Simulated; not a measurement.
# Simulated STM of 1T-TiSTe, 2 layers, AB, part 2 of 3

Aim: Tersoff-Hamann images and vacuum spectra of 1T-TiSTe, 2 layers, AB.

Plane-wave DFT, r2SCAN-D4, built-in PAW (the session's first sound run).

So far. Step 2 (Relaxation): The lattice constant a goes from 3.580 to 3.594 Å.

### 3. Images and spectra

This step: plane-wave DFT, r2SCAN-D4, built-in PAW; Tersoff-Hamann images.

In the Tersoff-Hamann model the current follows the density of the states between the Fermi level and the bias, at the tip's place. That density is a faint tail, so the mesh is dense, empty bands are added and converged tightly, and narrow windows give the spectrum.

The cell differs from the one that the last finished run ended in (c 50.793 → 26.608 Å).

Contents of input.yaml:

```yaml
crystal:
  lattice:
    - [3.594476562, 0.0, 0.0]
    - [-1.797238281, 3.112908016, 0.0]
    - [0.0, 0.0, 26.607917578]
  atoms:
    - { symbol: Te, position: [0.6666666667, 0.3333333333, 0.3194537857] }
    - { symbol: Ti, position: [0.0, 0.0, 0.3896307137] }
    - { symbol: S, position: [0.3333333333, 0.6666666667, 0.4352277025] }
    - { symbol: Te, position: [0.0, 0.0, 0.5649386173] }
    - { symbol: Ti, position: [0.3333333333, 0.6666666667, 0.6352871237] }
    - { symbol: S, position: [0.6666666667, 0.3333333333, 0.6805462143] }
kpoints:
  mp_grid: { grid: [18, 18, 1] }
hamiltonian:
  xc: r2scan
  dispersion: d4
scf:
  occupations: { method: fermi_dirac, width: 0.05 }
  convergence: { dr2_threshold: 1.0e-09 }
  n_extra_bands: 13
efield:
  axis: 3
  dipole_correction: true
  ramp_position: 0.97
  ramp_width: 0.06
output:
  band_densities:
    - { e_range: [-0.8, 0] }
    - { e_range: [-2.0, 0] }
    - { e_range: [-3.0, 0] }
    - { e_range: [0, 0.8] }
    - { e_range: [0, 2.0] }
    - { e_range: [0, 3.0] }
    - { e_range: [-3.0, -2.8] }
    - { e_range: [-2.8, -2.6] }
    - { e_range: [-2.6, -2.4] }
    - { e_range: [-2.4, -2.2] }
    - { e_range: [-2.2, -2.0] }
    - { e_range: [-2.0, -1.8] }
    - { e_range: [-1.8, -1.6] }
    - { e_range: [-1.6, -1.4] }
    - { e_range: [-1.4, -1.2] }
    - { e_range: [-1.2, -1.0] }
    - { e_range: [-1.0, -0.8] }
    - { e_range: [-0.8, -0.6] }
    - { e_range: [-0.6, -0.4] }
    - { e_range: [-0.4, -0.2] }
    - { e_range: [-0.2, 0.0] }
    - { e_range: [0.0, 0.2] }
    - { e_range: [0.2, 0.4] }
    - { e_range: [0.4, 0.6] }
    - { e_range: [0.6, 0.8] }
    - { e_range: [0.8, 1.0] }
    - { e_range: [1.0, 1.2] }
    - { e_range: [1.2, 1.4] }
    - { e_range: [1.4, 1.6] }
    - { e_range: [1.6, 1.8] }
    - { e_range: [1.8, 2.0] }
    - { e_range: [2.0, 2.2] }
    - { e_range: [2.2, 2.4] }
    - { e_range: [2.4, 2.6] }
    - { e_range: [2.6, 2.8] }
    - { e_range: [2.8, 3.0] }
  band_residual_tolerance: 0.0001
  dos: { projected: true, e_range: [-5, 4] }
  write_potential: true
  write_density: true
  volumetric_format: npy
```

Launch:

```
dft run input.yaml --threads 4 --pin off --max-ram 6144MiB --backend cpu --events-out ev --progress --plain --runs-dir out
```

Numbers of over 12 decimals in the logs are rounded to 6 here.

What it wrote:

```text
[...]
Crystal: 6 atoms, lattice volume = 297.723 Å³
Basis set: ecut = 500 eV, 7657 PW (Γ), exchange–correlation on 108×108×800 points (64 copies of the dense FFT grid, shifted against one another)
Bands: 47, of which v1, the nominal top of the filled ones, is band 34 counted from 1 (33 counted from 0)
Symmetry: 6 space group operations
[...]
k-points: 37 of 324 (time reversal used)
[...]
SCF iter   1: F=—  HF=-20817.695006 eV  |F-HF|=—  |Δ(HF+E_count)|=         —  Δρ=1.31e-2  dr2=1.92e0  dr2_τ=5.51e-2  ethr=1.77e-3  p=-0.076 e·Å  D=-4.60e-2 V/Å  ΔV_dip=1.22 eV  dr2_dipole=6.40e-1  V_vac-E_F(+/−)=5.31/4.09 eV  ⟨swp⟩=9.2  Hψ=8373  notcnv=0  defer=42
efield: sawtooth ramp at fractional position 0.9700 (set: `efield.ramp_position`, or a place that a band, a saddle search or an elastic batch's reference lends), width 0.0600; the density the first Hamiltonian is built on has a dipole p = -0.076 e·Å; the dipole correction subtracts the counter field D = -4.60e-2 V/Å, which shifts the + side's vacuum level by +1.22 eV against the − side's; the planar-averaged density in the ramp window peaks in size at 2.2e-5 e/Å³
[...]
SCF iter   2: F=—  HF=-20818.306086 eV  |F-HF|=—  |Δ(HF+E_count)|=   6.11e-1  Δρ=2.95e-2  dr2=1.02e1  dr2_τ=1.71e-1  ethr=1.77e-3  p=0.049 e·Å  D=2.99e-2 V/Å  ΔV_dip=-0.80 eV  dr2_dipole=3.16e0  V_vac-E_F(+/−)=5.46/6.25 eV  ⟨swp⟩=3.9  Hψ=3634  notcnv=0  defer=111  recentre
[...]
SCF iter  15: F=-20817.652730 eV  HF=-20817.652730 eV  |F-HF|=3.35e-10  |Δ(HF+E_count)|=  4.07e-10  Δρ=5.99e-8  dr2=2.23e-10  dr2_τ=3.93e-13  ethr=1.00e-12  p=-0.023 e·Å  D=-1.41e-2 V/Å  ΔV_dip=0.37 eV  dr2_dipole=9.07e-11  V_vac-E_F(+/−)=5.14/4.77 eV  ⟨swp⟩=6.0  Hψ=4441  notcnv=0
SCF 1 converged in 15 iterations: F = -20817.652730 eV  dr2 = 2.23e-10
[...]
NSCF: frozen V_eff on 35 k-points
efield: sawtooth ramp at fractional position 0.9700 (kept from the solve that this one continues, or follows in the run), width 0.0600; the density the first Hamiltonian is built on has a dipole p = -0.023 e·Å; the dipole correction subtracts the counter field D = -1.41e-2 V/Å, which shifts the + side's vacuum level by +0.37 eV against the − side's; the planar-averaged density in the ramp window peaks in size at 1.3e-6 e/Å³
[...]
SCF converged after 15 iterations
an eigenvalue changed by more than its tolerance at an iteration that met the thresholds in force, so the SCF went on 2 times, its first undamped step at iteration 13: the last check found none over its tolerance
Free energy (F): -20817.652730 eV
[...]
Internal energy: -20817.636470 eV  (E = F + TS)
E sigma→0 (E₀):  -20817.644600 eV
Entropy (-TS):   -0.016260 eV (-2.710 meV/atom)
Fermi energy:    1.762749 eV
Dipole field:    D = -0.014040 V/Å  (p = -0.023100 e·Å, saw-weighted, corrected)
Work function:   Φ+ = 5.1417 eV   Φ− = 4.7682 eV
Levels:          The Fermi level and band energies are counted from a zero that moves with the ramp; work functions are not
[...]
--- Band table (eV; the first three rows and the last of 37) ---
  k-point 0: bands = [... 30 lower, 1.9214, 1.9214, 1.9284, 1.9284, 2.4872, 2.4872, 2.5544, 2.5544, ... 9 higher]
  k-point 1: bands = [... 30 lower, 1.6905, 1.7185, 1.7721, 1.7928, 2.3519, 2.3996, 2.6173, 2.6757, ... 9 higher]
  k-point 2: bands = [... 30 lower, 1.0716, 1.1255, 1.5053, 1.5365, 2.2383, 2.2809, 2.8253, 2.8788, ... 9 higher]
  k-point 36: bands = [... 30 lower, -1.0721, -1.0700, -0.8002, -0.7292, 2.5926, 2.6460, 2.6892, 2.7447, ... 9 higher]
--- Band densities, each state counted as filled ---
  window                                       electrons  max residual (eV)  cut levels
  e_range: [-0.8, 0]                            0.833333             1.2e-6           0
  e_range: [-2, 0]                              4.913580             2.2e-6           0
  e_range: [-3, 0]                              8.969136             2.6e-6           0
  e_range: [0, 0.8]                             4.067901             8.3e-6           0
  e_range: [0, 2]                              12.080247             1.3e-5           0
  e_range: [0, 3]                              17.845679             8.3e-6           0
  e_range: [-3, -2.8]                           0.283951             1.6e-6           0
  e_range: [-2.8, -2.6]                         0.407407             2.0e-6           0
  e_range: [-2.6, -2.4]                         1.086420             2.1e-6           0
  e_range: [-2.4, -2.2]                         1.129630             2.5e-6           0
  e_range: [-2.2, -2]                           1.148148             2.6e-6           0
  e_range: [-2, -1.8]                           1.000000             2.2e-6           0
  e_range: [-1.8, -1.6]                         0.895062             1.4e-6           0
  e_range: [-1.6, -1.4]                         0.740741             1.2e-6           0
  e_range: [-1.4, -1.2]                         0.444444             1.5e-6           0
  e_range: [-1.2, -1]                           0.740741             1.7e-6           0
  e_range: [-1, -0.8]                           0.259259             1.2e-6           0
  e_range: [-0.8, -0.6]                         0.296296             1.2e-6           0
  e_range: [-0.6, -0.4]                         0.296296             1.1e-6           0
  e_range: [-0.4, -0.2]                         0.148148             9.6e-7           0
  e_range: [-0.2, 0]                            0.092593             1.2e-6           0
  e_range: [0, 0.2]                             0.746914             2.5e-6           0
  e_range: [0.2, 0.4]                           1.296296             3.0e-6           0
  e_range: [0.4, 0.6]                           1.666667             7.4e-6           0
  e_range: [0.6, 0.8]                           0.358025             8.3e-6           0
  e_range: [0.8, 1]                             0.345679             5.1e-6           0
  e_range: [1, 1.2]                             3.475309             3.9e-6           0
  e_range: [1.2, 1.4]                           2.858025             4.0e-6           0
  e_range: [1.4, 1.6]                           1.111111             9.4e-6           0
  e_range: [1.6, 1.8]                           0.222222             1.3e-5           0
  e_range: [1.8, 2]                             0.000000                  -           0
  e_range: [2, 2.2]                             0.358025             8.6e-6           0
  e_range: [2.2, 2.4]                           1.037037             6.2e-6           0
  e_range: [2.4, 2.6]                           1.148148             1.0e-5           0
  e_range: [2.6, 2.8]                           1.111111             5.0e-6           0
  e_range: [2.8, 3]                             2.111111             2.6e-6           0
```

The job ended after 48 s (4 threads of Intel Xeon Platinum 8488C (Sapphire Rapids), shared host; peak memory 1.6 GiB).

Reading the cycles: dr2 is the Hartree energy of the density residual (eV), the measure of convergence; HF is the Harris–Foulkes estimate of the energy, which meets the free energy F at convergence.

This step gave:

```yaml
energy_at_zero_smearing: -20817.6446 eV
work_function_upper_face: 5.142 eV
work_function_lower_face: 4.768 eV
dipole_along_the_normal: -0.02310 e·Å
decay_constant_at_minus_0p8_v: 1.346 Å⁻¹
decay_constant_at_minus_2_v: 1.408 Å⁻¹
decay_constant_at_minus_3_v: 1.470 Å⁻¹
decay_constant_at_plus_0p8_v: 1.295 Å⁻¹
decay_constant_at_plus_2_v: 1.088 Å⁻¹
decay_constant_at_plus_3_v: 0.9964 Å⁻¹
step_between_the_vacuum_levels: 0.3736 eV
```

Tip height over the top atom over a1 and a2. Constant current at the density 2.464e-06 e/Å^3, sample bias +0.8 V.

Ten even steps from '_' (3.81 Å) to '@' (4.13 Å):
```
++++++++++++++++++++++++++++++++++++++++++++++++++++++
++++++++++++============================++++++++++++++
++++++++========------------------========++++++++++++
++++++======------::::::::::::------======++++++++++++
++++++====----::::..........::::----====++++++++****++
++++====----::................::----====++++**********
++++====--::....__________....::--====++++************
++++==----::..____________..::----==++++**************
++++==--::....__________....::--==++++****########****
++++==--::....________....::--==++++**##############**
**++==--::....______....::--==++****####%%%%%%%%####**
**++==--::....____....::--==++****####%%%%%%%%%%####**
**++==--::..........::--==++****##%%%%%%%%%%%%%%%%##**
**++==--::::....::::--==++****##%%%%@@@@@@@@@@%%%%##**
**++==----::::::----==++****##%%%%@@@@@@@@@@@@%%%%##**
**++==------------==++****##%%%%@@@@@@@@@@@@@@%%%%##**
++++====------====++++**##%%%%@@@@@@@@@@@@@@@@%%%%##**
++++============++++**####%%@@@@@@@@@@@@@@@@@@%%####**
++++==========++++**####%%%%@@@@@@@@@@@@@@@@%%%%####**
++++++====++++++****##%%%%%%@@@@@@@@@@@@@@%%%%%%##****
++++++++++++++****####%%%%%%@@@@@@@@@@@@%%%%%%####****
++++++++++++******####%%%%%%@@@@@@@@@@%%%%%%####******
++++++++++++******####%%%%%%%%%%%%%%%%%%%%####******++
++++++++++********########%%%%%%%%%%########********++
++++++++++**********####################**********++++
++++++++++++**********************************++++++++
++++++++++++++++++++++************++++++++++++++++++++
```
Columns: a1 from 0 to 0.963; rows upwards: a2 from 0 to 0.963.

Tip height over the top atom over a1 and a2. Constant current at the density 5.193e-05 e/Å^3, sample bias +3 V.

Ten even steps from '_' (3.963 Å) to '@' (4.036 Å):
```
======================================================
============----------------------------==============
========----------::::::::::::::----------============
======------::::::::........::::::::------============
======----::::::..............::::::----==============
====----::::......________......::::----====++++++++++
====----::::..______________..::::----====++++++++++++
====----::....____________....::----====++++******++++
++==--::::..______________..::::--==++++************++
++==--::....____________....::--==++++******##******++
++==--::....__________....::--==++++**############**++
++==--::....________....::--==++****####%%%%%%####****
++==--::......__......::--==++****##%%%%%%%%%%%%##****
++==--::::........::::--==++****##%%%%@@@@@@%%%%##****
++==--::::::..::::::--==++****##%%%%@@@@@@@@%%%%##****
++==----::::::::----==++****##%%@@@@@@@@@@@@@@%%##****
++==----::::::----==++++**##%%%%@@@@@@@@@@@@%%%%##**++
++==------------==++++**##%%%%@@@@@@@@@@@@@@%%%%##**++
====----------====++**####%%@@@@@@@@@@@@@@@@%%####**++
======----======++****##%%%%@@@@@@@@@@@@@@%%%%##****++
==============++++****##%%%%@@@@@@@@@@@@%%%%##****++++
============++++****####%%%%%%%%@@%%%%%%%%####****++++
============++++******####%%%%%%%%%%%%####******++++==
============++++******##################******++++====
============++++++************************++++++======
============++++++++++++**********++++++++++++========
==================++++++++++++++++++++================
```
Columns: a1 from 0 to 0.963; rows upwards: a2 from 0 to 0.963.

Tip height over the top atom over a1 and a2. Constant current at the density 2.078e-06 e/Å^3, sample bias -0.8 V.

Ten even steps from '0' (1.85 Å) to '9' (2.68 Å):
```
013455677788888887776554310
233456667777777777666543322
344556666777777766665544333
555556666666666666655555444
556666666666666666666555555
666666655555555666666666666
776666555555555666677777777
777666554444556667777788877
877766554445566777888888888
887766554455667788888888888
887766554556677888899999988
887766555566778889999999998
887766555667788999999999999
887766556677889999999999999
887766666778899999999999999
887666666788899999999999998
877666667788999999999999998
876666667888999999999999988
776656677889999999999999988
766556677889999999999999887
655555677889999999999998877
554455678889999999999988876
543455678889999999999888765
333345678889999999998887654
212345677888999999888776543
002345677888899988887765432
002355677888888888877655320
```
Columns: a1 from 0 to 0.963; rows upwards: a2 from 0 to 0.963.

Tip height over the top atom over a1 and a2. Constant current at the density 2.761e-08 e/Å^3, sample bias -0.8 V.

Ten even steps from '_' (3.90 Å) to '@' (4.11 Å):
```
______....::::----======++++++======----::::....______
______....::::------============------::::....________
__........::::::------------------::::::........______
........::::::::::::::::::::::::::::::::..............
::::::::::::::::::::......::::::::::::::::::::::::::::
--::::::::::....................::::::::::------------
------::::::........__........::::::--------========--
==------::::....________....::::------========++======
====----::::....______....::::----====++++++++++++++++
++====--::....________....::--====++++**************++
++====--::......__......::--====++****############****
++++==--::............::--==++++**######%%%%%%######**
++++==--::::......::::--==++++**####%%%%%%%%%%%%####**
++++==--::::....::::--==++++**##%%%%%%@@@@@@%%%%%%##**
++====--::::..::::--====++**##%%%%@@@@@@@@@@@@%%%%##**
++==----::::::::----==++**##%%%%@@@@@@@@@@@@@@%%%%##**
++==--::::::::::--==++**####%%@@@@@@@@@@@@@@@@%%####**
==----::::::::----==++**##%%%%@@@@@@@@@@@@@@%%%%##**++
==--::::::::::--==++**####%%@@@@@@@@@@@@@@@@%%####**++
--::::....::::--==++**##%%%%@@@@@@@@@@@@@@%%%%##**++==
--::......::----==++**##%%%%@@@@@@@@@@@@%%%%##**++==--
::........::--====++**##%%%%%%@@@@@@%%%%%%##**++====--
....__....::--==++++**####%%%%%%%%%%%%####**++++==--::
________..::--====++**######%%%%%%######**++====--::..
________..::--====++****############****++====--::..__
________..::----==++++**************++++==----::..____
________..::----====++++++++++++++++====----::..______
```
Columns: a1 from 0 to 0.963; rows upwards: a2 from 0 to 0.963.

(Part 2 of 3 ends here.)

[Logs are printed without paths, hosts, clocks, repeated set-up lines and the standing remarks that a program may print on its own settings, such as how far it seeks lower states.]

[Hosts, paths, dates, database ids (printed as entryN), source tags and the programs' standing remarks are cut or masked in the printed files.]
